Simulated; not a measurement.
# From PBE to G0W0: GaN (honeycomb monolayer)

How far does one-shot GW move the PBE gap of GaN (honeycomb monolayer)?

Program: an electronic-structure code. Level of theory: PBE, then G0W0 on it, plane waves, PAW. Results are calculated unless marked as measured.

### 1. The structure

The cell holds 2 atoms: 1 Ga and 1 N. Cell: a = 3.207 Å, b = 3.207 Å, c = 23.200 Å, α = 90.0°, β = 90.0°, γ = 120.0°. Vacuum lies along c.

The structure was relaxed with PBE-D3(BJ). The runs that relaxed it are not among those shown. The Coulomb interaction is cut off across the vacuum.

### 2. Bands along the symmetry lines

Levels along a band path and on the mesh show where this functional puts the band edges.

This step: DFT, PBE, plane waves, PAW; PAW set soft_1.

Contents of input.yaml:

```yaml
crystal:
  lattice:
    - [3.2065914218, 0.0, 0.0]
    - [-1.6032957109, 2.7769896309, 0.0]
    - [0.0, 0.0, 23.2]
  atoms:
    - { symbol: Ga, position: [0.3333333333, 0.6666666667, 0.5] }
    - { symbol: "N", position: [0.6666666667, 0.3333333333, 0.5] }
  periodic: [true, true, false]
kpoints:
  mp_grid: { grid: [9, 9, 1] }
  band_path:
    path:
      - [0, 0, 0]
      - [0.5, 0, 0]
      - [0.3333333333333, 0.3333333333333, 0]
      - [0, 0, 0]
    npoints: 10
hamiltonian:
  xc: pbe
  pseudopotentials: { kind: paw, paw: { folder: soft_1 } }
scf:
  occupations: { method: fermi_dirac, width: 0.02 }
  n_extra_bands: 4
output:
  eigenvalues: true
  write_density: true
  write_potential: true
  elf: true
  volumetric_format: npy
```

Launch:

```
$ dft run input.yaml --threads 4 --pin off --max-ram 17510MiB --backend cpu --events-out ev --progress --plain --runs-dir out
```

Numbers of over 12 decimals in the logs are rounded to 6 here.

What it wrote:

```text
scf.n_extra_bands = 4 over 9 filled bands (N_el = 18.0): the run solves 13 bands
Engine: dft, aarch64-unknown-linux-gnu
Pseudopotentials: kind: paw
Pseudopotential: Ga, paw, valence charge 13, recommended cutoff 420 eV (normal), soft_1/Ga.paw
Pseudopotential: N, paw, valence charge 5, recommended cutoff 420 eV (normal), soft_1/N.paw
Functional definition: PBE
  parameter kappa = 0.804
  parameter beta = 0.066725
  exchange = pbe_x(kappa = kappa, mu = beta*pi^2/3)
  correlation = pbe_c(beta = beta)
Crystal: 2 atoms, lattice volume = 206.588 Å³
Basis set: ecut = 420 eV, 4085 PW (Γ)
Bands: 13, of which v1, the nominal top of the filled ones, is band 9 counted from 1 (8 counted from 0)
Symmetry: 12 space group operations
Space group: P-6m2 (ITA 187), of the structure as read, at distance tolerance 5.9e-5 Å
k-points: 12 of 81 (time reversal used)
Non-local potential: Ga, projectors of the file, l = 0: 2, l = 1: 2, l = 2: 3, l = 3: 1
Non-local potential: N, projectors of the file, l = 0: 2, l = 1: 2, l = 2: 1
PAW form: soft (Blöchl's): semilocal exchange-correlation on the pseudo side does not see the compensation charge
PAW one-centre angular grid: Ga, 590 points (default); XC on 64 Gauss nodes
PAW one-centre angular grid: N, 110 points (default); XC on 64 Gauss nodes
Initial density: superposition of atomic densities (neutral atoms: chi_scale 0, normalization atom)
Initial wavefunctions: pseudopotential atomic-orbital guess
Functional: x = pbe(κ = 0.804, μ = 0.219515), c = pbe(β = 0.066725)
SCF iter   1: F=—  HF=-4170.036304 eV  |F-HF|=—  |Δ(HF+E_count)|=         —  Δρ=6.18e-2  dr2=1.02e1  ethr=3.10e-3  ⟨swp⟩=8.3  Hψ=1279  notcnv=0
preconditioner: auto → none  [insulator: Δε(μ)=4.347 eV  Ē_g=16.962 eV  σ=0.020 eV  W_gap=1.00  n_scr=12 (ndim 8)  ℏωp=11.0 eV  f_vac=0.785  D(μ)=0.00/eV (n_scr^D=0)  ε∞_Penn≈1.4]
SCF iter   2: F=—  HF=-4168.235744 eV  |F-HF|=—  |Δ(HF+E_count)|=    1.80e0  Δρ=4.73e-2  dr2=4.02e0  ethr=3.10e-3  ⟨swp⟩=4.2  Hψ=526  notcnv=0
SCF iter   3: F=—  HF=-4167.226125 eV  |F-HF|=—  |Δ(HF+E_count)|=    1.01e0  Δρ=9.69e-3  dr2=1.15e-1  ethr=3.10e-3  ⟨swp⟩=3.0  Hψ=454  notcnv=0
SCF iter   4: F=—  HF=-4167.228035 eV  |F-HF|=—  |Δ(HF+E_count)|=   1.91e-3  Δρ=3.92e-3  dr2=2.84e-2  ethr=6.42e-4  ⟨swp⟩=4.3  Hψ=416  notcnv=0
SCF iter   5: F=—  HF=-4167.213113 eV  |F-HF|=—  |Δ(HF+E_count)|=   1.49e-2  Δρ=1.33e-3  dr2=5.19e-3  ethr=1.58e-4  ⟨swp⟩=3.1  Hψ=366  notcnv=0
SCF iter   6: F=—  HF=-4167.211721 eV  |F-HF|=—  |Δ(HF+E_count)|=   1.39e-3  Δρ=6.66e-4  dr2=1.08e-3  ethr=2.89e-5  ⟨swp⟩=3.2  Hψ=274  notcnv=0
SCF iter   7: F=—  HF=-4167.211431 eV  |F-HF|=—  |Δ(HF+E_count)|=   2.90e-4  Δρ=1.37e-4  dr2=3.87e-5  ethr=5.99e-6  ⟨swp⟩=3.5  Hψ=349  notcnv=0
SCF iter   8: F=—  HF=-4167.211408 eV  |F-HF|=—  |Δ(HF+E_count)|=   2.29e-5  Δρ=1.72e-5  dr2=3.73e-7  ethr=2.15e-7  ⟨swp⟩=3.4  Hψ=309  notcnv=0
SCF iter   9: F=-4167.211408 eV  HF=-4167.211408 eV  |F-HF|=3.77e-8  |Δ(HF+E_count)|=   1.64e-7  Δρ=4.74e-6  dr2=4.20e-8  ethr=5.56e-10  ⟨swp⟩=6.2  Hψ=875  notcnv=0
SCF 1 converged in 9 iterations: F = -4167.211408 eV  dr2 = 4.20e-8
  greatest PAW one-centre occupation: 0.996 electrons in one spin orbital (limit 2), on the Ga atom at site 0 (counted from 0), in its partial waves of l = 2
NSCF: frozen V_eff on 31 k-points
WARN: The output density's exchange-correlation potential varies sharply where the density is thin. Do not read a vacuum level from v_tot or v_xc, or from such a field of the output density. On a cell that repeats whose density bears no net charge and no dipole along the vacuum's axis use v_es (v_loc + v_h of the components); under efield.dipole_correction with no amplitude use v_es + v_field, which holds any externa [...]
SCF converged after 9 iterations
Free energy (F): -4167.211408 eV
Harris-Foulkes:  -4167.211408 eV  (|F-HF|=3.77e-8)
Internal energy: -4167.211408 eV  (E = F + TS)
E sigma→0 (E₀):  -4167.211408 eV
Fermi energy:    -4.192019 eV
--- Per-component energies (eV) ---
  E_band       = -269.224779
  E_kinetic    = 238.440777
  E_local      = -18844.437116  (includes V_loc(G=0)·N_el)
  E_nonlocal   = -55.978670
  E_hartree    = 9477.067404
  E_xc         = -121.274076
  E_vxc        = -129.315216  (∫ρ·V_xc dr)
  E_paw        = -2122.313540  (= ΣΔE_a)
  E_vpaw       = -432.066885  (= ΣTr[D̂ρ^β])
  E_aug_tail   = 0.000673  (compensation charges beyond the density's cutoff)
  E_ewald      = 7261.283140
  E_smearing   = -0.000000  (= −TS)
  E_closure    = 0.000000  (closes the sum)
  Σ components = -4167.211408   (vs F -4167.211408, Δ=0.00e0)
--- Band table (eV; the first three rows and the last of 12) ---
  k-point 0: bands = [... 5 lower, -17.7452, -7.8756, -5.5781, -5.5781, -3.1057, -0.5216 (-0.5253°), -0.1329, 0.6283]
  k-point 1: bands = [... 5 lower, -17.6784, -7.6812, -6.5837, -5.8239, -2.3939, -0.3555 (-0.3580°), 0.1728, 0.8225]
  k-point 2: bands = [... 5 lower, -17.4604, -8.3486, -7.1358, -6.3935, -1.3502, 0.0024 (0.0020°), 0.9465, 1.3664]
  k-point 11: bands = [... 5 lower, -16.2070, -10.8450, -9.5479, -5.2922, -0.2078, 2.1296, 3.5938, 4.0741]
  ° read free of the cell's end (the report's vacuum.weakly_bound_levels)
```

Wall time 1.8 s (4 threads of Arm Neoverse V2, shared host); peak memory 0.4 GiB; 6.3 s of CPU time.

The column dr2 measures how far the density is from self-consistency, as an energy; F and HF (Harris–Foulkes) agree once it is small.

This step gave:

```yaml
filled_bands: 9
gap: 2.186 eV
valence_top_at: K
conduction_bottom_at: Γ
least_direct_gap: 2.472 eV
cell_height: 23.2 Å
thickness_between_outer_atoms: 0 Å
ionisation_potential_top_face: 5.292 eV
electron_affinity_top_face: 3.106 eV
```

Over mesh and path the gap is 2.186 eV, from k = (0.333, 0.333, 0.000) to k = Γ. The least direct gap found is 2.472 eV, at k = Γ. The program's warnings for this run: xc potential rough in thin density.

The electronic bands at the labelled points (eV, zero at the top of the highest nominally filled band):

```csv
point,band 6,band 7,band 8,band 9,band 10,band 11,band 12,band 13
Γ,-12.45,-2.58,-0.29,-0.29,2.19,4.77,5.16,5.92
halfway,-12.09,-3.51,-1.67,-1.26,4.19,5.36,6.47,6.84
M,-11.28,-6.08,-2.08,-0.34,4.78,5.27,8.27,9.25
halfway,-11.11,-5.87,-3.16,-0.19,4.93,6.45,8.54,9.24
K,-10.91,-5.55,-4.26,0.00,5.08,7.42,8.89,9.37
halfway,-11.94,-3.89,-1.92,-1.40,4.77,5.41,6.97,7.16
Γ,-12.45,-2.58,-0.29,-0.29,2.19,4.77,5.16,5.92
```

The electronic bands as a text plot (rows in eV, shown from -8.0 to 5.9 only):

```
    5.6 |+  ++++  ++++         +++                ++++   ++++   +
    5.1 |+++++++++    ++++++++++++++++++++++++++++  +++++++++++++
    4.5 |         ++++
    3.9 |       ++                                    +++
    3.3 |     ++                                         ++
    2.7 |   ++                                             ++
    2.2 |+++                                                 ++++
    1.6 |
    1.0 |
    0.4 |
   -0.2 |***              *********************              ****
   -0.7 | ********    ****                     *****     *******
   -1.3 |   **    ****                              *****  **
   -1.9 |     ******  *********                     *******
   -2.5 |*********             ***                **     ********
   -3.1 |                         **           ***    ***
   -3.6 |         **                **       **     **
   -4.2 |           **                *******
   -4.8 |             **                          **
   -5.4 |               **            ************
   -6.0 |                 ************
   -6.5 |
   -7.1 |
   -7.7 |
         Γ                   M           K                      Γ
```

Valence density in the ca plane at fractional y = 0.333, with atoms of N within 0.2 Å of it. It is the smooth field of the valence electrons, not physical close to the nuclei.

Ten steps, logarithmic in the rise over the least value, from '0' (0.0 e/Å³) to '9' (3.4 e/Å³), each cell a mean:
```
00000000000000000013567653100000000000000000
00000000000000000014689864200000000000000000
00000000000000000024799974200000000000000000
00000000000000000013689864200000000000000000
00000000000000000013467653100000000000000000
00000000000000000012355542100000000000000000
00000000000000000012345432100000000000000000
00000000000000000012355542100000000000000000
```
Columns run along c (16.0 Å, from fractional 0.16 to 0.84 of the cell), rows up along a (3.2 Å). Atoms in or near the plane, at fractional coordinates: N at (0.50, 0.67).

ELF in the ca plane at fractional y = 0.333, with atoms of N within 0.2 Å of it. It is the smooth field of the valence electrons, not physical close to the nuclei.

Values, 5 rows by 16 columns, each cell a mean:
```
0.00 0.00 0.00 0.00 0.00 0.02 0.24 0.66 0.72 0.41 0.07 0.00 0.00 0.00 0.00 0.00
0.00 0.00 0.00 0.00 0.00 0.04 0.35 0.72 0.54 0.56 0.11 0.01 0.00 0.00 0.00 0.00
0.00 0.00 0.00 0.00 0.00 0.02 0.24 0.67 0.72 0.42 0.07 0.00 0.00 0.00 0.00 0.00
0.00 0.00 0.00 0.00 0.00 0.01 0.09 0.26 0.29 0.16 0.02 0.00 0.00 0.00 0.00 0.00
0.00 0.00 0.00 0.00 0.00 0.01 0.08 0.24 0.27 0.15 0.02 0.00 0.00 0.00 0.00 0.00
```
Columns run along c (16.0 Å, from fractional 0.16 to 0.84 of the cell), rows up along a (3.2 Å). Atoms in or near the plane, at fractional coordinates: N at (0.50, 0.67).

### 3. G0W0 on the 6×6×1 mesh

G0W0 replaces the xc potential by a self-energy built once from the orbitals of the start. Levels are corrected in the window of bands that the input names, at points of the mesh.

This step: G0W0 on PBE, plane waves, PAW; PAW set soft_1.

input.yaml, the sections that differ from step 2:

```yaml
kpoints:
  mp_grid: { grid: [6, 6, 1] }
scf:
  occupations: { method: fixed }
  convergence: { dr2_threshold: 1.0e-10 }
gw:
  n_empty_bands: 245
  ecut_chi: 65.0
  qp_bands: [v2, c2]
  qp_kpoints: band_edges
  screening: { model: contour_deformation }
# crystal, hamiltonian: as in step 2
# output: removed
```

What it wrote:

```text
[...]
Crystal: 2 atoms, lattice volume = 206.588 Å³
Basis set: ecut = 420 eV, 4085 PW (Γ)
Bands: 13, of which v1, the nominal top of the filled ones, is band 9 counted from 1 (8 counted from 0)
Symmetry: 12 space group operations
[...]
k-points: 7 of 36 (time reversal used)
[...]
SCF iter   1: F=—  HF=-4170.036658 eV  |F-HF|=—  |Δ(HF+E_count)|=         —  Δρ=6.18e-2  dr2=1.02e1  ethr=3.10e-3  ⟨swp⟩=6.1  Hψ=542  notcnv=0  defer=14
[...]
SCF iter  11: F=-4167.207584 eV  HF=-4167.207584 eV  |F-HF|=6.00e-11  |Δ(HF+E_count)|=  7.42e-10  Δρ=2.09e-7  dr2=7.77e-11  ethr=1.00e-12  ⟨swp⟩=9.0  Hψ=626  notcnv=0
SCF 1 converged in 11 iterations: F = -4167.207584 eV  dr2 = 7.77e-11
[...]
NSCF: frozen V_eff on 7 k-points
G₀W₀ screening: q 1/7
[... further progress lines ...]
SCF converged after 11 iterations
Free energy (F): -4167.207584 eV
[...]
Internal energy: -4167.207584 eV  (E = F + TS)
E sigma→0 (E₀):  -4167.207584 eV
Fermi energy:    -5.287048 eV
[...]
--- Band table (eV; the first three rows and the last of 7) ---
  k-point 0: bands = [... 5 lower, -17.7423, -7.8718, -5.5716, -5.5716, -3.1024, -0.5201 (-0.5238°), -0.1319, 0.6289]
  k-point 1: bands = [... 5 lower, -17.5875, -7.4429, -7.4367, -6.0818, -1.8606, -0.1747 (-0.1761°), 0.5206, 1.0561]
  k-point 2: bands = [... 5 lower, -17.0615, -10.0521, -6.9670, -6.3722, -0.4696, 0.0059, 1.8253, 2.2726]
  k-point 6: bands = [... 5 lower, -16.2023, -10.8404, -9.5425, -5.2870, -0.2061, 2.1340, 3.5956, 4.0779]
  ° read free of the cell's end (the report's vacuum.weakly_bound_levels)
--- G₀W₀: contour deformation, 6 samples at zero and on the imaginary axis and 3 off it, 36 q-points, 245 empty bands' worth ---
  eigenvalues of the whole cell's RPA ε∞ on this k-mesh (on a slab, of 1 + 4πα/V) = 1.1017, 1.8314, 1.8314; static W/v taken at q = 0 is 0.707615
  gw.qp_kpoints: band_edges: 7 of 7 stored k-points solved, in 1 pass; an edge of the gap read off the rows below is read off those points alone
  `?` marks the rows in doubt; gw_qp.tsv's column doubts and the gw_qp event give each row's grounds
    ik  band        ε_KS         Σx   Σc(E_QP)       V_xc       Z   E_QP_lin       E_QP  E_QP is
     0     8     -5.5716   -24.4921     2.9801   -20.6688  0.7523    -6.4352    -6.4148  root
     0     9     -5.5716   -24.4921     2.9801   -20.6688  0.7523    -6.4352    -6.4148  root
     0    10     -3.1024    -8.5962    -2.8082   -12.4582  0.8033    -2.0179    -2.0486  root
     0    11     -0.5201    -2.1763    -1.3745    -4.0969  0.8656     0.0291     0.0260  root
     1     8     -7.4367   -23.2496     3.1584   -19.1080  0.7373    -8.4545    -8.4199  root
     1     9     -6.0818   -23.7879     3.0714   -19.8436  0.7484    -6.9776    -6.9546  root
     1    10     -1.8606    -7.9888    -2.6612   -11.6827  0.8003    -0.7969    -0.8279  root
     1    11     -0.1747    -3.1231    -1.7179    -5.5505  0.8458     0.5426     0.5347  root
     2     8     -6.9670   -22.6319     3.2578   -18.4752  0.7400    -7.8922    -7.8659  root
     2     9     -6.3722   -19.1472     3.1779   -14.9297  0.7290    -7.4524    -7.4117  root
     2    10     -0.4696    -7.7432    -3.2258   -12.1067  0.7907     0.7116     0.6681  root
     2    11      0.0059    -5.8368    -2.9098    -9.7644  0.7903     1.0565     1.0238  root
     3     8     -7.3636   -22.0912     3.3408   -17.8521  0.7363    -8.2891    -8.2619  root
     3     9     -5.6278   -20.4818     3.1514   -16.4098  0.7328    -6.5767    -6.5485  root
     3    10     -0.5097    -5.2783    -3.1908    -9.3604  0.7966     0.4054     0.3816  root
     3    11     -0.0202    -9.1555    -3.6387   -14.0518  0.7843     1.2933     1.2374  root
     4     8     -7.2092   -22.3245     3.2390   -18.1450  0.7381    -8.1802    -8.1496  root
     4     9     -6.6835   -18.7452     3.2293   -14.4402  0.7260    -7.8056    -7.7593  root
     4    10     -0.5209    -6.7730    -2.8674   -10.6783  0.7962     0.5519     0.5170  root
     4    11      0.1198    -5.3251    -2.6206    -8.9371  0.7988     1.1408     1.1112  root
     5     8     -8.2949   -21.2707     3.4750   -16.8234  0.7245    -9.3052    -9.2672  root
     5     9     -5.6766   -20.2897     3.1248   -16.2312  0.7331    -6.6396    -6.6103  root
     5    10     -0.2267    -5.6156    -3.2398    -9.8199  0.7897     0.7670     0.7377  root
     5    11      0.9468    -8.4488    -3.6581   -13.3892  0.7668     2.2938     2.2292  root
     6     8     -9.5425   -20.1224     3.8321   -15.2756  0.6998   -10.6085   -10.5571  root
     6     9     -5.2870   -21.1011     3.1310   -17.1124  0.7339    -6.1680    -6.1447  root
     6    10     -0.2061    -5.2417    -3.4734    -9.6645  0.7885     0.7716     0.7434  root
     6    11      2.1340    -9.4711    -4.3544   -15.2785  0.7390     3.7297     3.5870  root ?
```

The job ended after 30 s (4 threads; peak memory 1.5 GiB; 1.9 min of CPU time).

This step gave:

```yaml
bands_summed: 254
plane_waves_in_the_screening_matrix: 235
q_points_in_the_mesh: 36
g0w0_gap_over_the_corrected_points: 4.096 eV
k_of_the_valence_top: 0.3333, 0.3333, 0
k_of_the_conduction_bottom: 0, 0, 0
starting_gap_on_the_mesh: 2.185 eV
z_at_the_valence_top: 0.7339
z_at_the_conduction_bottom: 0.8033
least_direct_g0w0_gap_over_the_corrected_points: 4.366 eV
```

Over all 7 irreducible mesh points the G0W0 gap is 4.096 eV, from k = (0.333, 0.333, 0.000) to k = Γ. The PBE gap of this run on the mesh is 2.185 eV. The two states that bound the G0W0 gap lie that far apart at the start, so the correction of the gap is 4.096 − 2.185 = +1.911 eV. The start of this run differs from the step before in mesh (9×9×1 and 6×6×1). The program marks 1 of the 28 corrected levels as in doubt (energies apart), neither edge state among them.

Labels follow the order of the start: v1 is the top filled band, c1 the lowest empty one; levels that stay degenerate share a row, the window can cut a multiplet, doubted levels are not marked in this list, bands outside the window were not corrected, and the list may be a part of the corrected levels. Levels before and after the correction, in eV, zero at the valence-band top of each column:

```csv
,conduction bottom,valence top
Kohn-Sham,2.18,0.00
G0W0,4.10,0.00
```

```csv
,level,occupation,energy (eV)
Kohn-Sham,Γ v2-v1,2,-0.285
Kohn-Sham,Γ c1,0,2.185
Kohn-Sham,Γ c2,0,4.767
Kohn-Sham,(0.333 0.333 0) v2,2,-4.255
Kohn-Sham,(0.333 0.333 0) v1,2,0.000
Kohn-Sham,(0.333 0.333 0) c1,0,5.081
Kohn-Sham,(0.333 0.333 0) c2,0,7.421
G0W0,Γ v2-v1,2,-0.270
G0W0,Γ c1,0,4.096
G0W0,Γ c2,0,6.171
G0W0,(0.333 0.333 0) v2,2,-4.412
G0W0,(0.333 0.333 0) v1,2,0.000
G0W0,(0.333 0.333 0) c1,0,6.888
G0W0,(0.333 0.333 0) c2,0,9.732
```

The parts of the quasiparticle energy for the two states that bound the G0W0 gap, in eV on the run's own scale (QP = start + Σx + Σc − Vxc, with Σc at the quasiparticle energy):

| edge | k | band | start | Σx | Σc | Vxc | Z | QP |
| --- | --- | --- | --- | --- | --- | --- | --- | --- |
| valence top | (0.333, 0.333, 0.000) | 9 | −5.287 | −21.101 | 3.131 | −17.112 | 0.734 | −6.145 |
| conduction bottom | Γ | 10 | −3.102 | −8.596 | −2.808 | −12.458 | 0.803 | −2.049 |

[end of part 1 of 2]

[Paths, hosts, dates, memory and timing lines, banners, echoed tables and standing remarks are left out of the program output.]

[Logs are printed without paths, hosts, clocks, repeated set-up lines and the standing remarks that a program may print on its own settings, such as how far it seeks lower states.]

[Runs of the session that timed out or met a known fault of the program may be left out.]

[Cells called generated may have been cut or substituted from an entry of the Crystallography Open Database or the Materials Project.]

[Hosts, paths, dates, database ids (printed as entryN), source tags and the programs' standing remarks are cut or masked in the printed files.]
